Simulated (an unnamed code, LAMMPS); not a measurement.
# Glassy 55SiO2-25B2O3-10CaO-10K2O (mol %) (68 atoms): a short ab initio trajectory, part 3 of 3

Wanted: a short trajectory of glassy 55SiO2-25B2O3-10CaO-10K2O (mol %) (68 atoms) with its pair distributions.

unnamed code; Kohn-Sham DFT, RPBE, PAW (set soft_2), plane waves.

The cell: 11 Si, 10 B, 2 Ca, 4 K and 41 O. The quench rate of 20 K/ps is orders of magnitude faster than experiment. The starting topology of bonds comes from the classical model. Only the Γ point is sampled, in a cell whose shortest periodic width is 10 Å.

So far, density (g/cm³): step 5 (local order late in the run) 2.50.

### 6. Single point at the last frame

The last frame is solved again with fuller output, to read the electronic structure of a thermally displaced geometry.

Contents of input.yaml:

```yaml
crystal:
  lattice:
    - [9.54802, 0.0, 0.0]
    - [0.0, 9.54802, 0.0]
    - [0.0, 0.0, 9.54802]
  atoms:
    - { symbol: Si, position: [0.81269, 0.60366, 0.73264] }
    - { symbol: Si, position: [0.27571, 0.22292, 0.79598] }
    - { symbol: Si, position: [0.58882, 0.31004, 0.04892] }
    - { symbol: Si, position: [0.97983, 0.89027, 0.45739] }
    - { symbol: Si, position: [0.4654, 0.78439, 0.36045] }
    - { symbol: Si, position: [0.55508, 0.84636, 0.92972] }
    - { symbol: Si, position: [0.3579, 0.0809, 0.07596] }
    - { symbol: Si, position: [0.2488, 0.52767, 0.67854] }
    - { symbol: Si, position: [0.05502, 0.76237, 0.8086] }
    - { symbol: Si, position: [0.89173, 0.58468, 0.23052] }
    - { symbol: Si, position: [0.85064, 0.17497, 0.195] }
    - { symbol: B, position: [0.20466, 0.92519, 0.27059] }
    - { symbol: B, position: [0.57504, 0.22184, 0.75422] }
    - { symbol: B, position: [0.06233, 0.0396, 0.71418] }
    - { symbol: B, position: [0.04837, 0.78327, 0.10449] }
    - { symbol: B, position: [0.01721, 0.58187, 0.50637] }
    - { symbol: B, position: [0.91566, 0.45956, 0.96809] }
    - { symbol: B, position: [0.71899, 0.93406, 0.31459] }
    - { symbol: B, position: [0.96738, 0.19171, 0.93195] }
    - { symbol: B, position: [0.59543, 0.60526, 0.14519] }
    - { symbol: B, position: [0.51256, 0.68184, 0.66059] }
    - { symbol: Ca, position: [0.73501, 0.9524, 0.66744] }
    - { symbol: Ca, position: [0.89533, 0.27556, 0.57315] }
    - { symbol: K, position: [0.39844, 0.05625, 0.4918] }
    - { symbol: K, position: [0.56792, 0.44457, 0.43146] }
    - { symbol: K, position: [0.15992, 0.32248, 0.2441] }
    - { symbol: K, position: [0.2963, 0.59454, 0.02701] }
    - { symbol: O, position: [0.1632, 0.85727, 0.13527] }
    - { symbol: O, position: [0.90973, 0.23138, 0.34114] }
    - { symbol: O, position: [0.89092, 0.75637, 0.74222] }
    - { symbol: O, position: [0.30525, 0.8379, 0.34225] }
    - { symbol: O, position: [0.77804, 0.02324, 0.22028] }
    - { symbol: O, position: [0.80351, 0.88326, 0.43081] }
    - { symbol: O, position: [0.73739, 0.28014, 0.12875] }
    - { symbol: O, position: [0.96127, 0.33623, 0.89644] }
    - { symbol: O, position: [0.49627, 0.77808, 0.77397] }
    - { symbol: O, position: [0.6614, 0.61592, 0.66684] }
    - { symbol: O, position: [0.66815, 0.95715, 0.89195] }
    - { symbol: O, position: [0.12644, 0.91147, 0.76755] }
    - { symbol: O, position: [0.47489, 0.20302, 0.11448] }
    - { symbol: O, position: [0.5943, 0.71823, 0.04091] }
    - { symbol: O, position: [0.96998, 0.15529, 0.07371] }
    - { symbol: O, position: [0.43385, 0.18616, 0.73594] }
    - { symbol: O, position: [0.9698, 0.53354, 0.37611] }
    - { symbol: O, position: [0.57459, 0.91351, 0.30694] }
    - { symbol: O, position: [0.17251, 0.14298, 0.67686] }
    - { symbol: O, position: [0.02414, 0.73551, 0.97058] }
    - { symbol: O, position: [0.54161, 0.47047, 0.08302] }
    - { symbol: O, position: [0.0301, 0.73105, 0.5] }
    - { symbol: O, position: [0.9715, 0.00203, 0.59336] }
    - { symbol: O, position: [0.50181, 0.77028, 0.52811] }
    - { symbol: O, position: [0.82119, 0.54266, 0.89481] }
    - { symbol: O, position: [0.95467, 0.73616, 0.2054] }
    - { symbol: O, position: [0.41601, 0.5657, 0.65566] }
    - { symbol: O, position: [0.61508, 0.28931, 0.87618] }
    - { symbol: O, position: [0.67818, 0.19487, 0.65072] }
    - { symbol: O, position: [0.4122, 0.93007, 0.01235] }
    - { symbol: O, position: [0.25208, 0.16149, 0.95968] }
    - { symbol: O, position: [0.27909, 0.06406, 0.22686] }
    - { symbol: O, position: [0.47961, 0.64596, 0.26391] }
    - { symbol: O, position: [0.25592, 0.39631, 0.79318] }
    - { symbol: O, position: [0.15203, 0.64012, 0.75608] }
    - { symbol: O, position: [0.9191, 0.5225, 0.62004] }
    - { symbol: O, position: [0.94684, 0.47622, 0.10843] }
    - { symbol: O, position: [0.71849, 0.58526, 0.22771] }
    - { symbol: O, position: [0.16072, 0.49914, 0.53867] }
    - { symbol: O, position: [0.08615, 0.96171, 0.35435] }
    - { symbol: O, position: [0.96514, 0.10687, 0.81682] }
kpoints:
  mp_grid: { grid: [1, 1, 1] }
hamiltonian:
  xc: rpbe
scf:
  occupations: { method: fixed }
output:
  forces: true
  stress: true
  populations: true
  dos:
    method: { smearing: { sigma: 0.08 } }
    de: 0.1
    projected: { site_lists: { B: [B], Ca: [Ca], K: [K], O: [O], Si: [Si] } }
  eigenvalues: true
  write_density: true
  write_potential: true
  volumetric_format: npy
```

Started as:

```
> dft run input.yaml --threads 4 --pin off --max-ram 8192MiB --backend cpu --events-out ev --progress --plain --runs-dir out
```

Numbers of over 12 decimals in the logs are rounded to 6 here.

Output:

```text
[...]
Crystal: 68 atoms, lattice volume = 870.442 Å³
Basis set: ecut = 420 eV, 17071 PW (Γ), exchange–correlation on 128×128×128 points (8 copies of the dense FFT grid, shifted against one another)
Bands: 256, of which v1, the nominal top of the filled ones, is band 188 counted from 1 (187 counted from 0)
Symmetry: 1 space group operations
[...]
k-points: 1
[...]
SCF iter   1: F=—  HF=-41814.025816 eV  |F-HF|=—  |Δ(HF+E_count)|=         —  Δρ=4.32e-3  dr2=1.59e-1  ethr=1.77e-3  ⟨swp⟩=6.0  Hψ=934  notcnv=0  defer=65
[...]
SCF iter   9: F=-41814.027555 eV  HF=-41814.027555 eV  |F-HF|=1.00e-8  |Δ(HF+E_count)|=   2.69e-7  Δρ=2.22e-6  dr2=4.04e-8  ethr=2.66e-11  ⟨swp⟩=23.0  Hψ=2643  notcnv=0
SCF 1 converged in 9 iterations: F = -41814.027555 eV  dr2 = 4.04e-8
[...]
SCF converged after 9 iterations
Free energy (F): -41814.027555 eV
[...]
Internal energy: -41814.027555 eV  (E = F + TS)
E sigma→0 (E₀):  -41814.027555 eV
Fermi energy:    4.144203 eV
[...]
--- Forces (eV/Å), atoms counted from 1 ---
  atom   1  Si     0.87400487    -0.21745952    -0.32047164
  atom   2  Si    -0.52560287    -0.49727940    -0.00417859
  atom   3  Si     1.16124187     0.46876194    -1.08054296
  atom   4  Si    -0.11364125    -1.58877555     1.32670934
  atom   5  Si    -0.02664979    -0.30863641    -0.20103556
  atom   6  Si    -2.00246577    -1.07499126     0.71599617
  atom   7  Si     0.20051372    -1.33579039    -0.63135843
  atom   8  Si     1.22632585    -0.15633607    -0.35780208
  atom   9  Si    -1.05461603     2.91409915    -1.21567786
  atom  10  Si    -1.46508631    -0.99325520     1.12779060
  atom  11  Si     0.44796628    -0.44922775     1.18669234
  atom  12  B      0.49361852     0.03158822    -1.31720537
  atom  13  B      1.59355265     0.14853997     0.04815337
  atom  14  B      0.32704943    -0.90174344     0.88202110
[...]
atom  67  O      0.53732833     0.84841770    -0.67200431
  atom  68  O     -0.25219610    -0.26919466     0.14205333
  max |Σ_I F_I| component: 8.29e-5 eV/Å
--- Stress (GPa, compression-positive) ---
        2.114114       1.074457      -1.083909
        1.074461       2.691781       0.495937
       -1.083906       0.495936       0.055500
  P = ⅓ Tr σ = 1.6205 GPa (16.205 kbar)
--- Band table (eV) ---
[...]
--- Löwdin populations: 68 sites ---
  site symbol       q [e]
     0     Si      2.2771
     1     Si      2.2691
     2     Si      2.2540
[...]
67      O      6.4822
  spilling = 0.010886 (of n_electrons = 376.000000)
```

Elapsed: 8.9 s, on 4 threads of Arm Neoverse V1, shared host; peak memory 0.98 GiB.

The run gave:

| Quantity | Value |
| --- | --- |
| free energy | -41814.0276 eV |
| free energy per atom | -614.9122 eV/atom |
| SCF cycles | 9 |
| pressure | 1.62 GPa |
| r.m.s. force component | 0.7674 eV/Å |
| longest force | 3.329 eV/Å |
| Fermi energy | 4.144 eV |
| gap (highest filled to lowest empty level) | 3.846 eV |
| spilling of the projection | 0.01089 |

Length of the force by element:

| element | coordination | atoms | mean length of the force (eV/Å) | spread | least | most |
| --- | --- | --- | --- | --- | --- | --- |
| B | all | 10 | 1.17 | 0.494 | 0.458 | 2.06 |
| Ca | all | 2 | 0.933 | 0.339 | 0.594 | 1.27 |
| K | all | 4 | 0.419 | 0.141 | 0.205 | 0.576 |
| O | all | 41 | 1.13 | 0.564 | 0.164 | 2.98 |
| Si | all | 11 | 1.61 | 0.795 | 0.369 | 3.33 |

Löwdin charges by element (they lack the spilled electrons, 0.060 e an atom on average):

| element | coordination | atoms | mean charge (e) | spread | least | most |
| --- | --- | --- | --- | --- | --- | --- |
| B | all | 10 | 0.614 | 0.0281 | 0.569 | 0.657 |
| Ca | all | 2 | 1.79 | 0.0027 | 1.79 | 1.80 |
| K | all | 4 | 0.892 | 0.0087 | 0.879 | 0.903 |
| O | all | 41 | -0.689 | 0.118 | -1.02 | -0.434 |
| Si | all | 11 | 1.73 | 0.0345 | 1.64 | 1.78 |

Density of states as counts of states in windows of 1 eV (from the Fermi level), total and the larger projections:

| from (eV) | to (eV) | total | O p | B p | Si p | O s | K p |
| --- | --- | --- | --- | --- | --- | --- | --- |
| -18 | -17 | 14.5 | 0.2 | 1.5 | 1.3 | 11.1 | 0.0 |
| -17 | -16 | 3.7 | 0.1 | 0.0 | 0.4 | 2.9 | 0.0 |
| -16 | -15 | 0.3 | 0.0 | 0.0 | 0.0 | 0.2 | 0.0 |
| -15 | -13 | 0.0 | 0.0 | 0.0 | 0.0 | 0.0 | 0.0 |
| -13 | -12 | 24.0 | 0.2 | 0.0 | 0.0 | 0.1 | 23.6 |
| -12 | -11 | 0.0 | 0.0 | 0.0 | 0.0 | 0.0 | 0.0 |
| -11 | -10 | 1.8 | 1.2 | 0.0 | 0.0 | 0.0 | 0.0 |
| -10 | -9 | 9.9 | 6.7 | 0.4 | 0.2 | 0.3 | 0.0 |
| -9 | -8 | 10.7 | 7.4 | 0.5 | 0.6 | 0.4 | 0.0 |
| -8 | -7 | 18.2 | 12.9 | 1.7 | 1.5 | 0.5 | 0.0 |
| -7 | -6 | 22.0 | 15.9 | 2.7 | 2.4 | 0.3 | 0.0 |
| -6 | -5 | 19.3 | 14.2 | 2.7 | 1.4 | 0.5 | 0.0 |
| -5 | -4 | 19.9 | 15.9 | 1.5 | 1.0 | 0.9 | 0.0 |
| -4 | -3 | 34.6 | 30.1 | 0.8 | 1.4 | 1.2 | 0.0 |
| -3 | -2 | 49.2 | 45.4 | 0.6 | 1.1 | 0.9 | 0.0 |
| -2 | -1 | 43.7 | 41.5 | 0.2 | 0.6 | 0.4 | 0.0 |
| -1 | 0 | 16.3 | 15.7 | 0.1 | 0.2 | 0.1 | 0.0 |
| 0 | 1 | 0.5 | 0.4 | 0.0 | 0.0 | 0.0 | 0.0 |
| 1 | 3 | 0.0 | 0.0 | 0.0 | 0.0 | 0.0 | 0.0 |
| 3 | 4 | 2.0 | 0.1 | 0.0 | 0.0 | 0.3 | 0.0 |
| 4 | 5 | 0.0 | 0.0 | 0.0 | 0.0 | 0.0 | 0.0 |

The curve was stored every 0.10 eV, coarse against its broadening of 0.08 eV, so these counts are rough.

With fixed occupations the program's Fermi level is the highest filled level; weight inside the gap is the broadening of levels at its edges.

Between -26 and -18 eV lie 75 more states.

The levels nearest the highest filled one (over half full), pooled over k-points and spins:

| level less the highest filled one (eV) | occupation |
| --- | --- |
| -0.757 | 2 |
| -0.701 | 2 |
| -0.451 | 2 |
| -0.367 | 2 |
| -0.101 | 2 |
| 0 | 2 |
| 3.85 | 0 |
| 5.19 | 0 |
| 5.27 | 0 |
| 5.32 | 0 |
| 5.34 | 0 |
| 5.57 | 0 |

Valence density in the ac plane at fractional y = 0.585, with atoms of Si and B and K and O within 0.2 Å of it. It is the smooth field of the valence electrons, not physical close to the nuclei.

Values in e/Å³, 13 rows by 16 columns, each cell a mean:
```
0.1 0.0 0.0 0.3 1.5 1.2 0.2 0.0 0.0 0.0 0.0 0.1 0.8 1.5 0.4 0.1
0.0 0.1 0.1 0.1 0.1 0.1 0.0 0.0 0.0 0.0 0.0 0.2 1.5 3.0 0.7 0.1
0.1 0.4 1.4 0.7 0.2 0.1 0.1 0.1 0.0 0.1 0.1 0.2 0.5 0.7 0.3 0.1
0.1 0.5 1.7 1.1 0.3 0.6 1.8 1.2 0.2 0.5 2.1 1.5 0.4 0.2 0.5 0.2
0.2 0.1 0.4 0.4 0.3 1.0 4.7 3.2 0.5 0.8 3.7 2.1 0.4 0.5 1.4 1.0
0.5 0.4 0.5 0.4 0.2 0.2 0.7 0.5 0.1 0.1 0.4 0.3 0.1 0.2 0.8 0.9
0.5 0.5 0.4 0.2 0.1 0.0 0.0 0.0 0.0 0.0 0.0 0.0 0.0 0.0 0.2 0.6
1.2 0.2 0.1 0.0 0.0 0.0 0.0 0.1 0.1 0.1 0.0 0.0 0.0 0.1 0.5 1.9
0.9 0.1 0.0 0.0 0.0 0.0 0.1 0.5 0.4 0.1 0.1 0.4 0.3 0.2 0.7 1.8
0.2 0.0 0.0 0.0 0.0 0.0 0.3 1.4 1.1 0.3 1.1 4.7 2.3 0.5 0.2 0.4
0.1 0.0 0.0 0.0 0.1 0.1 0.1 0.4 0.5 0.5 1.4 3.6 1.9 0.4 0.2 0.3
0.1 0.0 0.0 0.3 1.4 1.2 0.2 0.1 0.4 0.5 0.4 0.3 0.2 0.1 0.3 0.3
0.1 0.0 0.1 1.0 3.8 3.4 0.6 0.1 0.2 0.2 0.1 0.0 0.1 0.1 0.1 0.1
```
Columns run along a (9.5 Å), rows up along c (9.5 Å). Atoms in or near the plane, at fractional coordinates: Si at (0.81, 0.73), Si at (0.89, 0.23), B at (0.02, 0.51), B at (0.60, 0.15), K at (0.30, 0.03), O at (0.42, 0.66), O at (0.72, 0.23).

Electrostatic potential energy in the ac plane at fractional y = 0.585, with atoms of Si and B and K and O within 0.2 Å of it. With pseudopotentials it is smooth inside the atoms' cores, unlike the true potential.

Ten even steps from '0' (-45 eV) to '9' (10 eV), each cell a mean:
```
999998632478999999999989999
999999877789999999999536899
999999998999999999998424899
999999999999999999998646899
999878889999999999986435789
999535778899999999973001689
999755336875799985462000589
999974114620278862135214789
999986336620278873258777558
788988778875789998899998667
126899999999999999999999985
004899999999999999999999971
026899999999999999999999984
678999999999999999999999976
589999999999999999999999853
799999999999999999999988764
899999999999879999878874357
899999999999658998312530005
899999999999878766100430004
899999999999986203434751126
999998887899986001789987678
999998643579997435899998889
999987300158999888999999999
999987300158999999999999999
```
Columns run along a (9.5 Å; values clipped at the 3rd and 97th percentile), rows up along c (9.5 Å). Atoms in or near the plane, at fractional coordinates: Si at (0.81, 0.73), Si at (0.89, 0.23), B at (0.02, 0.51), B at (0.60, 0.15), K at (0.30, 0.03), O at (0.42, 0.66), O at (0.72, 0.23).

Mean Löwdin charges: B +0.61, Ca +1.79, K +0.89, O -0.69, Si +1.73 e (they miss 1.1 % of the electrons, so they add up to more than the cell's charge).

A closer look about Si9, which bears the longest force: 13 atoms, nearest first, numbered in the order of the input, with positions taken from that point.

| atom | x | y | z | distance (Å) | bonds | Löwdin charge (e) | Fx | Fy | Fz (eV/Å) |
| --- | --- | --- | --- | --- | --- | --- | --- | --- | --- |
| Si9 | 0.00 | 0.00 | 0.00 | 0.00 | 4 | 1.78 | -1.05 | 2.91 | -1.22 |
| O62 | 0.93 | -1.17 | -0.50 | 1.57 | 3 | -0.81 | 1.01 | -0.22 | 1.17 |
| O47 | -0.29 | -0.26 | 1.55 | 1.60 | 3 | -0.61 | 0.39 | -0.14 | 1.14 |
| O39 | 0.68 | 1.42 | -0.39 | 1.63 | 2 | -0.64 | -0.09 | -0.14 | 0.29 |
| O30 | -1.57 | -0.06 | -0.63 | 1.69 | 3 | -0.84 | 0.29 | 0.78 | 0.47 |
| B14 | 0.07 | 2.65 | -0.90 | 2.80 | 4 | 0.57 | 0.33 | -0.90 | 0.88 |
| B15 | -0.06 | 0.20 | 2.83 | 2.83 | 3 | 0.62 | -0.23 | 0.29 | 0.26 |
| Si1 | -2.31 | -1.52 | -0.73 | 2.86 | 4 | 1.72 | 0.87 | -0.22 | -0.32 |
| O49 | -0.24 | -0.30 | -2.95 | 2.97 | 2 | -0.63 | 0.24 | 1.14 | 0.62 |
| Si8 | 1.85 | -2.24 | -1.24 | 3.16 | 4 | 1.75 | 1.23 | -0.16 | -0.36 |
| O52 | -2.23 | -2.10 | 0.82 | 3.17 | 2 | -0.57 | 0.62 | -0.53 | 0.09 |
| O50 | -0.80 | 2.29 | -2.06 | 3.18 | 4 | -0.73 | -0.51 | 0.69 | -0.23 |
| O63 | -1.30 | -2.29 | -1.80 | 3.19 | 3 | -0.75 | -0.67 | -0.73 | 0.20 |

The column of bonds counts only the pairs O-Si within 2.12 Å, O-B within 1.83 Å, O-K within 3.23 Å, O-Ca within 2.83 Å; other neighbours, such as metal atoms beside each other in a compound, aren't counted, and periodic images can show an atom twice.

### 7. Outcome

| Property | Result |
| --- | --- |
| mean temperature, second half | 297.5 K |
| temperature swing, second half | 26.9 K |
| slope of the conserved energy against time, by least squares | -0.0461 meV/atom/ps |
| free energy per atom | -614.9122 eV/atom |
| pressure | 1.62 GPa |
| r.m.s. force component | 0.7674 eV/Å |
| gap (highest filled to lowest empty level) | 3.846 eV |
| wall time of the 3 DFT runs | 28 min |

In words: Over the second half of 610 fs the temperature averages 297 K, rising from about 277 to 326 K (means over the first and last quarter of that half). The conserved energy stays within 0.10 meV/atom, peak to peak. The run spans 0.61 ps, too short for its means to be equilibrium values. 93 % of the oxygens bridge two formers (Si and B) and 7 % are non-bridging. Between filled and empty levels lie 3.85 eV (at Γ alone); a semilocal functional tends to put such gaps too low. In a disordered cell it changes from sample to sample, and tail or defect levels can set it.

Caveats: The pressure of 1.6 GPa is that of one thermal frame at a volume set beforehand, without the kinetic term.

[Logs are printed without paths, hosts, clocks, repeated set-up lines and the standing remarks that a program may print on its own settings, such as how far it seeks lower states.]

[Hosts, paths, dates, database ids (printed as entryN), source tags and the programs' standing remarks are cut or masked in the printed files.]
